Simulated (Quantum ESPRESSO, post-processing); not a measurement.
# SrTiO3, cubic perovskite type, strained in the (001) plane, stepped through biaxial strain in the plane, part 2 of 2

What law, if any, do the results for SrTiO3, cubic perovskite type, strained in the (001) plane follow against biaxial strain in the plane?

Quantum ESPRESSO 7.5; plane-wave DFT, PBE, GBRV ultrasoft pseudopotentials.

So far. Step 3 (Variable-cell relaxation, -4 %):  The last row is no step: it is a fresh SCF in the final cell with a new plane-wave basis, -2 meV from the row before. Step 6 (Relaxing cell and ions, -3 %):  The last row is no step: it is a fresh SCF in the final cell with a new plane-wave basis, -2 meV from the row before.

**9. Variable-cell relaxation, 3 %**

m7.relax.in reads:

```
&control
  prefix = 'm7.relax'
  outdir = './out'
  pseudo_dir = './pseudo'
  nstep = 40
  forc_conv_thr = 0.001
  calculation = 'vc-relax'
/
&system
  ibrav = 0
  nat = 5
  ntyp = 3
  ecutwfc = 50
  ecutrho = 250
  occupations = 'fixed'
/
&electrons
  conv_thr = 1e-10
  mixing_beta = 0.6
  electron_maxstep = 120
/
&ions
/
&cell
  cell_dofree = 'z'
  press_conv_thr = 0.3
/
ATOMIC_SPECIES
  Sr  87.6200  sr_pbe_v1.uspp.F.UPF
  O   15.9990  o_pbe_v1.2.uspp.F.UPF
  Ti  47.8670  ti_pbe_v1.4.uspp.F.UPF
CELL_PARAMETERS angstrom
  4.05492838010000 0.00000000000000 0.00000000000000
  0.00000000000000 4.05492838010000 0.00000000000000
  0.00000000000000 0.00000000000000 3.93682367000000
ATOMIC_POSITIONS crystal
  Sr  0.000000000000 0.000000000000 0.000000000000
  O   0.500000000000 0.500000000000 0.000000000000
  Ti  0.500000000000 0.500000000000 0.500000000000
  O   0.500000000000 0.000000000000 0.500000000000
  O   0.000000000000 0.500000000000 0.500000000000
K_POINTS automatic
  6 6 6 0 0 0
```

Command:

```console
> OMP_NUM_THREADS=1 mpirun -n 4 pw.x -nk 4 -in m7.relax.in > m7.relax.out
```

Elapsed: 77 s, on 4 MPI ranks of Intel Xeon at 2.70GHz, shared host; peak memory 0.42 GiB.

The steps of the relaxation:

```
step  energy less that of the first step (eV)  largest force (eV/Å)  volume (Å³)
   1                                   0.0000                0.0000        64.73
   2                                  -0.0143                0.0000        64.15
   3                                  -0.0185                0.0000        63.59
   4                                  -0.0185                0.0000        63.64
   5                                  -0.0172                0.0000        63.64
```

```
conventional cell, symmetrised  before  after  change
                         a (Å)   4.055  4.055  -0.0 %
                         b (Å)   4.055  4.055  -0.0 %
                         c (Å)   3.937  3.870  -1.7 %
              volume (Å³/atom)   12.95  12.73  -1.7 %
```

The relaxed structure:

```xyz
5
Lattice="4.0549 0.0000 0.0000 0.0000 4.0549 0.0000 0.0000 0.0000 3.8705" Properties=species:S:1:pos:R:3 pbc="T T T"
Sr    0.0000    0.0000    0.0000
O     2.0275    2.0275    0.0000
Ti    2.0275    2.0275    1.9352
O     2.0275    0.0000    1.9352
O     0.0000    2.0275    1.9352
```

 The last row is no step: it is a fresh SCF in the final cell with a new plane-wave basis, +1 meV from the row before.

This step gave:

```
free energy                    : -3904.9300 eV
valence top, on the run's zero : 9.169 eV
```

**10. Self-consistent run, 3 %**

m7.scf.in reads:

```
&control
  prefix = 'm7.scf'
  outdir = './out'
  pseudo_dir = './pseudo'
  calculation = 'scf'
  tprnfor = .true.
/
&system
  ibrav = 0
  nat = 5
  ntyp = 3
  ecutwfc = 40
  ecutrho = 200
  occupations = 'fixed'
  nbnd = 24
/
&electrons
  conv_thr = 1e-09
  mixing_beta = 0.6
  electron_maxstep = 120
/
ATOMIC_SPECIES
  Sr  87.6200  sr_pbe_v1.uspp.F.UPF
  O   15.9990  o_pbe_v1.2.uspp.F.UPF
  Ti  47.8670  ti_pbe_v1.4.uspp.F.UPF
CELL_PARAMETERS angstrom
  4.05492838000000 0.00000000000000 0.00000000000000
  0.00000000000000 4.05492838000000 0.00000000000000
  0.00000000000000 0.00000000000000 3.87046326500000
ATOMIC_POSITIONS crystal
  Sr  0.000000000000 0.000000000000 0.000000000000
  O   0.500000000000 0.500000000000 0.000000000000
  Ti  0.500000000000 0.500000000000 0.500000000000
  O   0.500000000000 0.000000000000 0.500000000000
  O   0.000000000000 0.500000000000 0.500000000000
K_POINTS automatic
  6 6 6 0 0 0
```

Command:

```console
> OMP_NUM_THREADS=1 mpirun -n 4 pw.x -nk 4 -in m7.scf.in > m7.scf.out
```

Run time: 9.6 s. Hardware: 4 MPI ranks; peak memory 0.34 GiB.

Read from the output:

```
free energy                          : -3904.9163 eV
conduction bottom, on the run's zero : 10.87 eV
gap by band count                    : 1.696 eV
```

**11. Complex band structure, 3 %**

m7.cbs.in reads:

```
&inputcond
  outdir = './out'
  prefixl = 'm7.scf'
  band_file = 'm7.cbs'
  ikind = 0
  ewind = 4.0
  epsproj = 1e-05
  nz1 = 7
  energy0 = 4.5
  denergy = -0.1
/
3
  0.00000000 0.00000000 1.00000000
  0.50000000 0.00000000 1.00000000
  0.50000000 0.50000000 1.00000000
56
```

Command:

```console
> OMP_NUM_THREADS=1 mpirun -n 4 pwcond.x -in m7.cbs.in > m7.cbs.out
```

Elapsed: 3 min, on 4 MPI ranks; peak memory 0.32 GiB; 12 min of CPU time.

K across = (0, 0) in the cell's reciprocal vectors; values within 0.0025 1/Å of each other count once, columns are sorted by size at each energy, a dash where no further value was kept. The Im kz of the slowest decaying states by energy, zero at the highest filled level of the SCF mesh:

```
energy (eV)  decay 1 (Å⁻¹)  decay 2 (Å⁻¹)  decay 3 (Å⁻¹)
      -1.00          0.143          0.439          0.527
      -0.70          0.251          0.267          0.464
      -0.50          0.316          0.354          0.477
      -0.20          0.114          0.193          0.379
       0.00           0.16          0.233          0.408
       0.30          0.203          0.254          0.441
       0.60          0.231          0.255          0.464
       0.80          0.245          0.476           0.52
       1.10          0.222          0.259          0.488
       1.40          0.177          0.269          0.495
       1.60          0.125          0.272          0.372
       1.90          0.203          0.273          0.498
       2.10          0.272          0.487          0.496
       2.40          0.266           0.49            0.6
       2.70          0.255          0.475          0.483
       2.90          0.244          0.463          0.475
       3.20          0.222          0.443          0.461
       3.50          0.187          0.418          0.443
       3.70          0.153          0.399          0.426
       4.00          0.043          0.202          0.366
       4.20          0.263           0.34          0.384
       4.50          0.289           0.33          0.342
```

**12. Variable-cell relaxation, 4 %**

m8.relax.in reads:

```
&control
  prefix = 'm8.relax'
  outdir = './out'
  pseudo_dir = './pseudo'
  nstep = 40
  forc_conv_thr = 0.001
  calculation = 'vc-relax'
/
&system
  ibrav = 0
  nat = 5
  ntyp = 3
  ecutwfc = 50
  ecutrho = 250
  occupations = 'fixed'
/
&electrons
  conv_thr = 1e-10
  mixing_beta = 0.6
  electron_maxstep = 120
/
&ions
/
&cell
  cell_dofree = 'z'
  press_conv_thr = 0.3
/
ATOMIC_SPECIES
  Sr  87.6200  sr_pbe_v1.uspp.F.UPF
  O   15.9990  o_pbe_v1.2.uspp.F.UPF
  Ti  47.8670  ti_pbe_v1.4.uspp.F.UPF
CELL_PARAMETERS angstrom
  4.09429661680000 0.00000000000000 0.00000000000000
  0.00000000000000 4.09429661680000 0.00000000000000
  0.00000000000000 0.00000000000000 3.93682367000000
ATOMIC_POSITIONS crystal
  Sr  0.000000000000 0.000000000000 0.000000000000
  O   0.500000000000 0.500000000000 0.000000000000
  Ti  0.500000000000 0.500000000000 0.500000000000
  O   0.500000000000 0.000000000000 0.500000000000
  O   0.000000000000 0.500000000000 0.500000000000
K_POINTS automatic
  6 6 6 0 0 0
```

Command:

```console
> OMP_NUM_THREADS=1 mpirun -n 4 pw.x -nk 4 -in m8.relax.in > m8.relax.out
```

Wall time 71 s (4 MPI ranks); peak memory 0.42 GiB; 4.7 min of CPU time.

Step by step:

```
step  energy less that of the first step (eV)  largest force (eV/Å)  volume (Å³)
   1                                   0.0000                0.0000        65.99
   2                                  -0.0241                0.0000        65.24
   3                                  -0.0313                0.0000        64.47
   4                                  -0.0314                0.0000        64.57
   5                                  -0.0297                0.0000        64.57
```

```
conventional cell, symmetrised  before  after  change
                         a (Å)   4.094  4.094  +0.0 %
                         b (Å)   4.094  4.094  +0.0 %
                         c (Å)   3.937  3.852  -2.2 %
              volume (Å³/atom)   13.20  12.91  -2.2 %
```

The relaxed structure:

```cif
data_structure
_symmetry_space_group_name_H-M 'P 1'
_symmetry_Int_Tables_number 1
_cell_length_a 4.0943
_cell_length_b 4.0943
_cell_length_c 3.8516
_cell_angle_alpha 90.000
_cell_angle_beta 90.000
_cell_angle_gamma 90.000
_cell_volume 64.57
loop_
_atom_site_label
_atom_site_type_symbol
_atom_site_fract_x
_atom_site_fract_y
_atom_site_fract_z
_atom_site_occupancy
Sr1 Sr 0.00000 0.00000 0.00000 1
O2 O 0.50000 0.50000 0.00000 1
Ti3 Ti 0.50000 0.50000 0.50000 1
O4 O 0.50000 0.00000 0.50000 1
O5 O 0.00000 0.50000 0.50000 1
```

 The last row is no step: it is a fresh SCF in the final cell with a new plane-wave basis, +2 meV from the row before.

Read from the output:

| Property | Result |
| --- | --- |
| free energy | -3904.8517 eV |
| valence top, on the run's zero | 8.976 eV |

**13. Self-consistent run, 4 %**

m8.scf.in reads:

```
&control
  prefix = 'm8.scf'
  outdir = './out'
  pseudo_dir = './pseudo'
  calculation = 'scf'
  tprnfor = .true.
/
&system
  ibrav = 0
  nat = 5
  ntyp = 3
  ecutwfc = 40
  ecutrho = 200
  occupations = 'fixed'
  nbnd = 24
/
&electrons
  conv_thr = 1e-09
  mixing_beta = 0.6
  electron_maxstep = 120
/
ATOMIC_SPECIES
  Sr  87.6200  sr_pbe_v1.uspp.F.UPF
  O   15.9990  o_pbe_v1.2.uspp.F.UPF
  Ti  47.8670  ti_pbe_v1.4.uspp.F.UPF
CELL_PARAMETERS angstrom
  4.09429661700000 0.00000000000000 0.00000000000000
  0.00000000000000 4.09429661700000 0.00000000000000
  0.00000000000000 0.00000000000000 3.85164645500000
ATOMIC_POSITIONS crystal
  Sr  0.000000000000 0.000000000000 0.000000000000
  O   0.500000000000 0.500000000000 0.000000000000
  Ti  0.500000000000 0.500000000000 0.500000000000
  O   0.500000000000 0.000000000000 0.500000000000
  O   0.000000000000 0.500000000000 0.500000000000
K_POINTS automatic
  6 6 6 0 0 0
```

Command:

```console
> OMP_NUM_THREADS=1 mpirun -n 4 pw.x -nk 4 -in m8.scf.in > m8.scf.out
```

It took 9.6 s on 4 MPI ranks; peak memory 0.34 GiB.

Numbers from this step:

* free energy: -3904.8382 eV
* valence top, on the run's zero: 8.977 eV
* conduction bottom, on the run's zero: 10.64 eV
* gap by band count: 1.658 eV

**14. Complex band structure, 4 %**

m8.cbs.in is the input of step 11 with these lines changed:

```diff
@@ -2,4 +2,4 @@
   outdir = './out'
-  prefixl = 'm7.scf'
-  band_file = 'm7.cbs'
+  prefixl = 'm8.scf'
+  band_file = 'm8.cbs'
   ikind = 0
```

Command:

```console
> OMP_NUM_THREADS=1 mpirun -n 4 pwcond.x -in m8.cbs.in > m8.cbs.out
```

Elapsed: 3 min, on 4 MPI ranks; peak memory 0.32 GiB.

K across = (0, 0) in the cell's reciprocal vectors; values within 0.0025 1/Å of each other count once, columns are sorted by size at each energy, a dash where no further value was kept. Table of Im kz of the slowest decaying states by energy, zero at the highest filled level of the SCF mesh:

```
energy (eV)  decay 1 (Å⁻¹)  decay 2 (Å⁻¹)  decay 3 (Å⁻¹)
      -1.00          0.135          0.423          0.511
      -0.90          0.049          0.184           0.39
      -0.70          0.222          0.262          0.449
      -0.60          0.264          0.304          0.456
      -0.40           0.04          0.323          0.406
      -0.30          0.077          0.157          0.346
      -0.10          0.141          0.219          0.383
       0.00          0.161          0.233          0.398
       0.20          0.192          0.249          0.423
       0.30          0.204          0.253          0.433
       0.50          0.224          0.254          0.451
       0.60          0.232          0.253          0.458
       0.80          0.244           0.47          0.508
       0.90          0.237          0.251          0.476
       1.10          0.219           0.26          0.484
       1.20          0.206          0.264          0.487
       1.40          0.172          0.269          0.492
       1.50          0.149          0.271           0.46
       1.70          0.072          0.274          0.496
       1.80          0.274          0.497           0.64
       2.00          0.273          0.422          0.493
       2.10          0.272           0.49          0.495
       2.30          0.269          0.482          0.493
       2.40          0.266          0.477          0.491
       2.60          0.259          0.468          0.486
       2.70          0.254          0.462          0.483
       2.90          0.243           0.45          0.476
       3.00          0.235          0.443          0.472
       3.20          0.218          0.428          0.463
       3.30          0.207           0.42          0.457
       3.50           0.18          0.403          0.445
       3.60          0.162          0.393          0.439
       3.80          0.086          0.112          0.372
       3.90          0.068          0.151          0.361
       4.10          0.229          0.335          0.387
       4.20          0.257           0.32          0.372
       4.40          0.286          0.305          0.342
       4.50          0.267          0.325          0.354
```

**15. The series side by side**

The series in one table, energies over the lowest:

```
biaxial strain in the plane  energy (eV)  gap on the mesh (eV)  peak of the slowest decay at Γ (1/Å)  energy of that peak over the valence top (eV)  peak of the slowest decay at (1/2, 0) (1/Å)  peak of the slowest decay at (1/2, 1/2) (1/Å)
                       -4 %       0.2515                 1.797                                  0.25                                              1                                        0.296                                          0.347
                       -3 %       0.1375                 1.811                                  0.25                                              1                                        0.294                                          0.344
                       -2 %       0.0599                 1.823                                  0.25                                              1                                        0.291                                          0.342
                       -1 %       0.0151                 1.832                                 0.248                                              1                                        0.288                                           0.34
                        0 %       0.0000                  1.84                                 0.246                                              1                                        0.285                                          0.338
                        1 %       0.0115                 1.786                                 0.247                                            0.9                                        0.283                                          0.336
                        2 %       0.0473                 1.738                                 0.244                                            0.9                                         0.28                                          0.334
                        3 %       0.1055                 1.696                                 0.245                                            0.8                                        0.275                                          0.332
                        4 %       0.1836                 1.658                                 0.244                                            0.8                                        0.272                                           0.33
```

**16. A check by hand**

Within ±2 % E = 134.2 eV × ε². With E = V M ε² for equal strain along both axes, M = 134.2/61.02 Å³ × 160.2 = 353 GPa.

**17. Summary of results**

| Item | Value |
| --- | --- |
| gap on the mesh, at -4 % and at 4 % | 1.80, 1.66 eV |
| peak of the slowest decay at Γ, at -4 % and at 4 % | 0.25, 0.24 1/Å |
| energy of that peak over the valence top, at -4 % and at 4 % | 1.00, 0.80 eV |
| peak of the slowest decay at (1/2, 0), at -4 % and at 4 % | 0.30, 0.27 1/Å |
| biaxial modulus, with c free | 353 GPa |

**Reading.** The series holds 9 members (PBE, GBRV ultrasoft). From -4 % to 4 % the gap on the mesh goes from 1.80 to 1.66 eV by way of 1.84 at 0 %. Strain of either sign splits the degenerate band edges, which is one way to get a peak at zero. From -4 % to 4 % the peak of the slowest decay at Γ goes from 0.25 to 0.24 1/Å, not quite steadily. From -4 % to 4 % the energy of that peak over the valence top falls from 1.00 to 0.80 eV. From -4 % to 4 % the peak of the slowest decay at (1/2, 0) falls from 0.30 to 0.27 1/Å. Atoms keep their symmetric sites, so polar or tilted distortions are left out; semilocal gaps and decay constants are too small; no spin-orbit coupling; three points across.

[Logs are printed without paths, hosts, clocks, repeated set-up lines and the standing remarks that a program may print on its own settings, such as how far it seeks lower states.]

[Hosts, paths, dates, database ids (printed as entryN), source tags and the programs' standing remarks are cut or masked in the printed files.]

[Maps of the electrostatic potential energy from the unnamed code leave out the sawtooth potential of an applied field or a dipole correction, so their vacuum need not be flat; planar profiles and work functions include it.]
